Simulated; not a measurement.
# Simulated STM of Ni(100)-c(2x2)-Br, hollow site

Aim: Tersoff-Hamann images and vacuum spectra of Ni(100)-c(2x2)-Br, hollow site.

Method: plane-wave DFT, LDA, built-in PAW, in the first sound run; inputs show where later runs differ.

This is a report of a sequence of runs, with most program output left out.

## 1. The structure

The cell holds 9 atoms: 8 Ni and 1 Br. Its edges and angles: a = 3.520 Å, b = 3.520 Å, c = 24.039 Å, α = 90.0°, β = 90.0°, γ = 90.0°. Vacuum lies along c.

## 2. Relaxing the slab

The structure is relaxed first, because levels and dipoles at a surface follow the positions of the outer atoms.

input.yaml

```yaml
crystal:
  lattice:
    - [3.52, 0.0, 0.0]
    - [0.0, 3.52, 0.0]
    - [0.0, 0.0, 24.0390179078]
  atoms:
    - { symbol: Ni, position: [0.0, 0.5, 0.3535918161], spin: 0.7 }
    - { symbol: Ni, position: [0.5, 0.0, 0.3535918161], spin: 0.7 }
    - { symbol: Ni, position: [0.0, 0.0, 0.4268061216], spin: 0.7 }
    - { symbol: Ni, position: [0.5, 0.5, 0.4268061216], spin: 0.7 }
    - { symbol: Ni, position: [0.0, 0.5, 0.500020427], spin: 0.7 }
    - { symbol: Ni, position: [0.5, 0.0, 0.500020427], spin: 0.7 }
    - { symbol: Ni, position: [0.0, 0.0, 0.5732347325], spin: 0.7 }
    - { symbol: Ni, position: [0.5, 0.5, 0.5732347325], spin: 0.7 }
    - { symbol: Br, position: [0.5, 0.0, 0.6464081839] }
magnetization:
  spin_polarized: true
kpoints:
  mp_grid: { grid: [8, 8, 1] }
hamiltonian:
  xc: lda
scf:
  occupations: { method: fermi_dirac, width: 0.1 }
  convergence: { dr2_threshold: 1.0e-08 }
efield:
  axis: 3
  dipole_correction: true
  ramp_position: 0.97
  ramp_width: 0.06
relax:
  f_tol: 0.015
  max_steps: 90
  constraints: [{ sites: [0, 1, 2, 3] }]
output:
  write_potential: true
  write_density: true
  volumetric_format: npy
```

On the command line:

```bash
> dft run input.yaml --threads 4 --pin off --max-ram 12288MiB --backend cpu --events-out ev --progress --plain --runs-dir out
```

Elapsed: 3.2 min, on 4 threads of Arm Neoverse V1, shared host; peak memory 1.2 GiB.

The steps of the relaxation:

```tsv
step	energy less that of the first step (eV)	largest force component (eV/Å)
1	0.0000	0.7980
2	-0.1346	0.4140
3	-0.1922	0.0400
4	-0.1926	0.0036
```

Forces are held to the 8 operations that the run works with; a distortion that breaks them can't arise in this run.

The atoms that moved most (Å):

```tsv
atom	dx	dy	dz	length
Br9	0.000	0.000	-0.321	0.321
Ni7	0.000	0.000	-0.211	0.211
Ni8	0.000	0.000	-0.211	0.211
Ni5	0.000	0.000	-0.120	0.120
Ni6	0.000	0.000	-0.102	0.102
```

Numbers from this step:

```
energy at zero smearing        : -48878.2553 eV
total moment                   : 5.213 μB
work function, upper face      : 4.550 eV
work function, lower face      : 5.280 eV
dipole along the normal        : 0.04999 e·Å
step between the vacuum levels : -0.7301 eV
```

Site moment by atom:

```tsv
atom	site moment (μB)
Ni1	0.716
Ni2	0.726
Ni3	0.638
Ni4	0.638
Ni5	0.736
Ni6	0.597
Ni7	0.615
Ni8	0.615
Br9	0.088
```

The relaxation took 4 steps and lowered the energy by 0.19 eV; the largest force on the free atoms ends at 0.0036 eV/Å.

The work function of the upper face is 4.55 eV.

## 3. Images and spectra

This step: plane-wave DFT, LDA, built-in PAW; Tersoff-Hamann images.

In the Tersoff-Hamann model the current follows the density of the states between the Fermi level and the bias, at the tip's place. That density is a faint tail, so the mesh is dense, empty bands are added and converged tightly, and narrow windows give the spectrum.

input.yaml

```yaml
crystal:
  lattice:
    - [3.52, 0.0, 0.0]
    - [0.0, 3.52, 0.0]
    - [0.0, 0.0, 24.0390179078]
  atoms:
    - { symbol: Ni, position: [0.0, 0.5, 0.3535918161], spin: 0.7 }
    - { symbol: Ni, position: [0.5, 0.0, 0.3535918161], spin: 0.7 }
    - { symbol: Ni, position: [0.0, 0.0, 0.4268061216], spin: 0.7 }
    - { symbol: Ni, position: [0.5, 0.5, 0.4268061216], spin: 0.7 }
    - { symbol: Ni, position: [0.0, 0.5, 0.4950128488], spin: 0.7 }
    - { symbol: Ni, position: [0.5, 0.0, 0.4957745121], spin: 0.7 }
    - { symbol: Ni, position: [0.0, 0.0, 0.5644654561], spin: 0.7 }
    - { symbol: Ni, position: [0.5, 0.5, 0.5644654561], spin: 0.7 }
    - { symbol: Br, position: [0.5, 0.0, 0.6330383414] }
magnetization:
  spin_polarized: true
kpoints:
  mp_grid: { grid: [18, 18, 1] }
hamiltonian:
  xc: lda
scf:
  occupations: { method: fermi_dirac, width: 0.05 }
  convergence: { dr2_threshold: 1.0e-09 }
  n_extra_bands: 20
efield:
  axis: 3
  dipole_correction: true
  ramp_position: 0.97
  ramp_width: 0.06
output:
  band_densities:
    - { e_range: [-0.05, 0] }
    - { e_range: [-0.4, 0] }
    - { e_range: [-1.2, 0] }
    - { e_range: [0, 0.05] }
    - { e_range: [0, 0.4] }
    - { e_range: [0, 1.2] }
    - { e_range: [-2.0, -1.8] }
    - { e_range: [-1.8, -1.6] }
    - { e_range: [-1.6, -1.4] }
    - { e_range: [-1.4, -1.2] }
    - { e_range: [-1.2, -1.0] }
    - { e_range: [-1.0, -0.8] }
    - { e_range: [-0.8, -0.6] }
    - { e_range: [-0.6, -0.4] }
    - { e_range: [-0.4, -0.2] }
    - { e_range: [-0.2, 0.0] }
    - { e_range: [0.0, 0.2] }
    - { e_range: [0.2, 0.4] }
    - { e_range: [0.4, 0.6] }
    - { e_range: [0.6, 0.8] }
    - { e_range: [0.8, 1.0] }
    - { e_range: [1.0, 1.2] }
    - { e_range: [1.2, 1.4] }
    - { e_range: [1.4, 1.6] }
    - { e_range: [1.6, 1.8] }
    - { e_range: [1.8, 2.0] }
  band_residual_tolerance: 0.0001
  dos: { projected: true, e_range: [-5, 4] }
  write_potential: true
  write_density: true
  volumetric_format: npy
```

Wall time 4.9 min (4 threads); peak memory 3.2 GiB.

Numbers from this step:

| Item | Value |
| --- | --- |
| energy at zero smearing | -48878.2533 eV |
| total moment | 5.348 μB |
| work function, upper face | 4.532 eV |
| dipole along the normal | 0.05123 e·Å |
| decay constant at -0.05 V | 1.128 Å⁻¹ |
| decay constant at -0.4 V | 1.209 Å⁻¹ |
| decay constant at -1.2 V | 1.242 Å⁻¹ |
| decay constant at +0.05 V | 1.257 Å⁻¹ |
| decay constant at +0.4 V | 1.179 Å⁻¹ |
| decay constant at +1.2 V | 1.144 Å⁻¹ |
| step between the vacuum levels | -0.7482 eV |

Tip height over the top atom over a1 and a2. Constant current at the density 4.056e-06 e/Å^3, sample bias +0.4 V.

Ten even steps from '0' (3.89 Å) to '9' (4.08 Å):
```
555667788999999988776655
555567788999999988776555
445566778899999887766554
444556677888988877665544
333455667788888776655433
233345566777777766554333
222334556677777665543322
111233455666666655433211
011123345556665554332111
000112334555555543321100
000112334455555443321100
000012234455555443221000
000112334455555443321100
000112334555555543321100
011123345556665554332111
111233455666666655433211
222334556677777665543322
233345566777777766554333
333455667788888776655433
444556677888988877665544
445566778899999887766554
555567788999999988776555
555667788999999988776655
555667789999999998776655
```
Columns: a1 from 0 to 0.958; rows upwards: a2 from 0 to 0.958.

Tip height over the top atom over a1 and a2. Constant current at the density 5.651e-07 e/Å^3, sample bias -0.05 V, tip polarisation 0.4 along the up spin.

Ten even steps from '0' (3.92 Å) to '9' (4.06 Å):
```
555667788999999988776655
555567788999999988776555
445566778899999887766554
444556677888988877665544
334455667788888776655443
233345566777777766554333
222334556677777665543322
111223455666666655432211
011123345556665554332111
000112344555555544321100
000112334455555443321100
000012234455555443221000
000112334455555443321100
000112344555555544321100
011123345556665554332111
111223455666666655432211
222334556677777665543322
233345566777777766554333
334455667788888776655443
444556677888988877665544
445566778899999887766554
555567788999999988776555
555667788999999988776655
555667789999999998776655
```
Columns: a1 from 0 to 0.958; rows upwards: a2 from 0 to 0.958.

Tip height over the top atom over a1 and a2. Constant current at the density 2.291e-04 e/Å^3, sample bias -1.2 V.

Ten even steps from '0' (2.08 Å) to '9' (2.70 Å):
```
566677889999999998877666
556677889999999998877665
555667888999999988876655
555667788899999888776655
444566778888888887766544
334456677888888877665443
333445667777877776654433
222344566677777666544322
112234456666666665443221
001223445566666554432210
000123345556665554332100
000123345555555554332100
000123345556665554332100
001223445566666554432210
112234456666666665443221
222344566677777666544322
333445667777877776654433
334456677888888877665443
444566778888888887766544
555667788899999888776655
555667888999999988876655
556677889999999998877665
566677889999999998877666
566678889999999998887666
```
Columns: a1 from 0 to 0.958; rows upwards: a2 from 0 to 0.958.

Tip height over the top atom over a1 and a2. Constant current at the density 6.269e-06 e/Å^3, sample bias -1.2 V, tip polarisation 0.4 along the up spin.

Ten even steps from '_' (3.88 Å) to '@' (4.09 Å):
```
++++++****####%%@@@@@@@@@@@@@@@@@@%%####****++++
++++++++**####%%%%@@@@@@@@@@@@@@%%%%####**++++++
====++++****####%%%%@@@@@@@@@@%%%%####****++++==
======++++****##%%%%%%@@@@@@%%%%%%##****++++====
----====++++****####%%%%%%%%%%####****++++====--
::------==++++****######%%######****++++==------
::::::----==++++****##########****++++==----::::
......::----==++++**************++++==----::....
__......::----==++++++******++++++==----::......
______....::--====++++++++++++++====--::....____
______....::----====++++++++++====----::....____
________..::::--====++++++++++====--::::..______
______....::----====++++++++++====----::....____
______....::--====++++++++++++++====--::....____
__......::----==++++++******++++++==----::......
......::----==++++**************++++==----::....
::::::----==++++****##########****++++==----::::
::------==++++****######%%######****++++==------
----====++++****####%%%%%%%%%%####****++++====--
======++++****##%%%%%%@@@@@@%%%%%%##****++++====
====++++****####%%%%@@@@@@@@@@%%%%####****++++==
++++++++**####%%%%@@@@@@@@@@@@@@%%%%####**++++++
++++++****####%%@@@@@@@@@@@@@@@@@@%%####****++++
++++++****##%%%%@@@@@@@@@@@@@@@@@@%%%%##****++++
```
Columns: a1 from 0 to 0.958; rows upwards: a2 from 0 to 0.958.

Density over a1 and a2. Constant height 4 Å over the top atom, sample bias -0.4 V, tip polarisation 0.4 along the up spin.

Values in units of 1e-6 e/Å³, 12 rows by 16 columns, each cell a mean:
```
2.8 2.8 3.0 3.1 3.3 3.5 3.6 3.7 3.7 3.7 3.6 3.4 3.2 3.1 2.9 2.8
2.7 2.7 2.9 3.0 3.2 3.3 3.5 3.6 3.6 3.5 3.4 3.3 3.1 3.0 2.8 2.7
2.5 2.6 2.7 2.8 3.0 3.1 3.3 3.3 3.4 3.3 3.2 3.1 2.9 2.8 2.6 2.6
2.4 2.4 2.5 2.6 2.8 2.9 3.0 3.1 3.1 3.1 3.0 2.9 2.7 2.6 2.5 2.4
2.2 2.3 2.4 2.5 2.6 2.7 2.8 2.9 2.9 2.9 2.8 2.7 2.6 2.4 2.3 2.3
2.2 2.2 2.3 2.4 2.5 2.6 2.8 2.8 2.8 2.8 2.7 2.6 2.5 2.4 2.3 2.2
2.2 2.2 2.3 2.4 2.6 2.7 2.8 2.8 2.9 2.8 2.7 2.6 2.5 2.4 2.3 2.2
2.3 2.3 2.4 2.5 2.7 2.8 2.9 3.0 3.0 3.0 2.9 2.8 2.6 2.5 2.4 2.3
2.5 2.5 2.6 2.7 2.9 3.0 3.1 3.2 3.2 3.2 3.1 3.0 2.8 2.7 2.6 2.5
2.6 2.7 2.8 2.9 3.1 3.2 3.4 3.5 3.5 3.4 3.3 3.2 3.0 2.9 2.7 2.7
2.8 2.8 2.9 3.1 3.3 3.4 3.6 3.6 3.7 3.6 3.5 3.4 3.2 3.0 2.9 2.8
2.8 2.9 3.0 3.1 3.3 3.5 3.6 3.7 3.7 3.7 3.6 3.5 3.3 3.1 2.9 2.9
```
Columns: a1 from 0 to 0.958; rows upwards: a2 from 0 to 0.958.

The local density of states 4 A over the top atom by energy, zero at the Fermi level; values in e/(Å³ eV):

```tsv
energy (eV)	mean over the cell	over Br (atom 9)	over Ni (atom 7)
-1.90	1.5e-6	2.2e-6	1.4e-6
-1.70	2.0e-6	2.9e-6	1.9e-6
-1.50	1.1e-6	1.6e-6	1.1e-6
-1.30	2.2e-6	3.0e-6	2.1e-6
-1.10	1.9e-6	2.5e-6	1.8e-6
-0.90	2.1e-6	2.8e-6	2.0e-6
-0.70	5.5e-6	6.3e-6	5.5e-6
-0.50	4.5e-6	5.6e-6	4.5e-6
-0.30	6.5e-6	8.6e-6	6.2e-6
-0.10	7.1e-6	8.5e-6	7.1e-6
-0.03	1.0e-5	1.1e-5	1.0e-5
0.03	8.5e-6	1.2e-5	8.3e-6
0.10	9.7e-6	1.2e-5	9.7e-6
0.30	1.1e-5	1.3e-5	1.0e-5
0.50	9.1e-6	1.2e-5	8.8e-6
0.70	9.1e-6	1.2e-5	8.9e-6
0.90	6.2e-6	8.1e-6	6.0e-6
1.10	1.3e-5	1.6e-5	1.3e-5
1.30	7.7e-6	8.9e-6	7.5e-6
1.50	2.3e-5	2.7e-5	2.3e-5
1.70	2.5e-5	2.8e-5	2.5e-5
1.90	2.8e-5	3.2e-5	2.8e-5
```

Table of spin polarisation of the vacuum states at 4 A by energy, zero at the Fermi level:

```tsv
energy (eV)	mean over the cell	over Br (atom 9)	over Ni (atom 7)
-1.90	0.568	0.533	0.581
-1.70	0.184	0.0878	0.206
-1.50	-0.236	-0.209	-0.245
-1.30	-0.427	-0.448	-0.419
-1.10	-0.123	-0.109	-0.122
-0.90	0.538	0.518	0.551
-0.70	0.667	0.635	0.677
-0.50	0.555	0.544	0.563
-0.30	0.483	0.507	0.473
-0.10	-0.101	-0.0171	-0.123
-0.03	0.312	0.348	0.291
0.03	-0.0483	0.147	-0.0875
0.10	-0.311	-0.276	-0.326
0.30	-0.408	-0.397	-0.409
0.50	-0.516	-0.414	-0.536
0.70	0.0971	0.126	0.0935
0.90	-0.176	-0.0902	-0.184
1.10	-0.134	-0.263	-0.120
1.30	0.147	0.108	0.150
1.50	-0.338	-0.219	-0.350
1.70	0.537	0.561	0.535
1.90	0.0443	-0.105	0.0587
```

States from -0.4 to 0 eV. The planar mean of the window's density by height over the top atom:

```tsv
height over the top atom (Å)	planar mean of the window's density (e/Å³)
1.50	0.00111
1.75	6.1e-4
2.00	3.4e-4
2.25	1.8e-4
2.50	1.0e-4
2.75	5.6e-5
3.00	3.0e-5
3.25	1.7e-5
3.50	9.1e-6
3.75	5.0e-6
4.00	2.7e-6
4.25	1.5e-6
4.50	8.1e-7
4.75	4.4e-7
5.00	2.4e-7
5.25	1.3e-7
5.50	7.3e-8
5.75	4.0e-8
6.00	2.2e-8
6.25	1.2e-8
6.50	6.8e-9
6.75	3.8e-9
7.00	2.1e-9
```

Projected DOS per atom over height of the atomic layer and energy from the Fermi level. Layers: Ni2 Ni2 Ni2 Ni2 Br from below.

Values in states/eV, 22 rows by 5 columns, each cell a mean:
```
0.07 0.08 0.13 0.11 0.07
0.12 0.13 0.15 0.16 0.08
0.13 0.15 0.15 0.17 0.09
0.14 0.15 0.16 0.16 0.08
0.21 0.22 0.19 0.20 0.09
0.22 0.26 0.18 0.22 0.11
0.25 0.28 0.22 0.24 0.11
0.30 0.29 0.24 0.28 0.13
0.69 0.55 0.53 0.53 0.25
1.94 1.72 1.82 1.64 0.47
2.91 1.69 1.68 2.05 0.54
3.71 3.05 2.62 2.83 0.43
3.96 2.19 1.85 2.80 0.20
2.97 2.32 2.18 2.78 0.19
2.43 1.81 2.03 2.03 0.19
2.20 2.63 2.64 2.58 0.32
1.41 1.69 1.63 1.82 0.33
1.09 1.70 1.80 1.28 0.46
0.91 1.85 2.00 1.21 0.45
0.65 1.63 1.61 0.72 0.55
0.39 0.98 1.04 0.65 1.10
0.28 0.59 0.79 0.50 1.17
```
Columns: height of the atomic layer (Å) from 8.5 to 15.2; rows upwards: energy from the Fermi level (eV) from -4.97 to 3.92.

Site moment by atom:

```tsv
atom	site moment (μB)
Ni1	0.729
Ni2	0.738
Ni3	0.657
Ni4	0.657
Ni5	0.752
Ni6	0.625
Ni7	0.635
Ni8	0.635
Br9	0.094
```

Spin density in the ca plane at fractional y = 0.000, with atoms of Ni and Br within 0.2 Å of it.

Ten even steps from '0' (0.0 e/Å³) to '9' (2.1 e/Å³), each cell a mean:
```
00000000004400000003510000000000000000000000
00000000000000000000000000000000000000000000
00000000000000000000000000000000000000000000
00000351000000152000000000000000000000000000
00000692000000294000000000000000000000000000
00000120000000011000000000000000000000000000
00000000000000000000000000000000000000000000
00000000001100000001100000000000000000000000
00000000007810000005920000000000000000000000
```
Columns run along c (16.0 Å, from fractional 0.27 to 0.93 of the cell), rows up along a (3.5 Å). Atoms in or near the plane, at fractional coordinates: Ni at (0.35, 0.50), Ni at (0.43, 0.00), Ni at (0.50, 0.50), Ni at (0.56, 0.00), Br at (0.63, 0.50).

Band density in the ca plane at fractional y = 0.000, with atoms of Ni and Br within 0.2 Å of it.

Ten steps, logarithmic in the rise over the least value, from '0' (0.00 Å⁻³) to '9' (0.25 Å⁻³), each cell a mean:
```
00000000147741000147751000000000000000000000
00001110013321000022220011100000000000000000
00112342100100232100000122100000000000000000
00125786300001576210001111100000000000000000
00136997310002687310001100000000000000000000
00123564200001354100000122100000000000000000
00011221001110111011110111100000000000000000
00000000125531000135541000000000000000000000
00000000148852000148862000000000000000000000
```
Columns run along c (16.0 Å, from fractional 0.27 to 0.93 of the cell), rows up along a (3.5 Å). Atoms in or near the plane, at fractional coordinates: Ni at (0.35, 0.50), Ni at (0.43, 0.00), Ni at (0.50, 0.50), Ni at (0.56, 0.00), Br at (0.63, 0.50).

Band density in the ca plane at fractional y = 0.000, with atoms of Ni and Br within 0.2 Å of it.

Ten steps, logarithmic in the rise over the least value, from '0' (0.0 Å⁻³) to '9' (2.6 Å⁻³), each cell a mean:
```
00000000147741000137851000000000000000000000
00001110012310000023320011000000000000000000
00012342100001232100000111100000000000000000
00124786200002576200001111100000000000000000
00125997300002687310001100100000000000000000
00113564100001354100000111100000000000000000
00011221001110111011110111100000000000000000
00000000125531000135541000000000000000000000
00000000158852000148961000000000000000000000
```
Columns run along c (16.0 Å, from fractional 0.27 to 0.93 of the cell), rows up along a (3.5 Å). Atoms in or near the plane, at fractional coordinates: Ni at (0.35, 0.50), Ni at (0.43, 0.00), Ni at (0.50, 0.50), Ni at (0.56, 0.00), Br at (0.63, 0.50).

By hand: a state at energy E under a flat barrier decays with κ = 0.512 √(barrier in eV) Å⁻¹. For the window at +0.05 V the mean barrier is 4.53 − (+0.03) = 4.51 eV, so κ = 1.09 Å⁻¹ for states at the zone centre; the fit gives 1.26 Å⁻¹. It is larger, as for states with momentum along the surface, which decay faster.

Over the biases and setpoints the corrugation runs from 0.14 to 0.74 Å.

(Part 1 of 2 ends here.)

[Logs are printed without paths, hosts, clocks, repeated set-up lines and the standing remarks that a program may print on its own settings, such as how far it seeks lower states.]

[Hosts, paths, dates, database ids (printed as entryN), source tags and the programs' standing remarks are cut or masked in the printed files.]
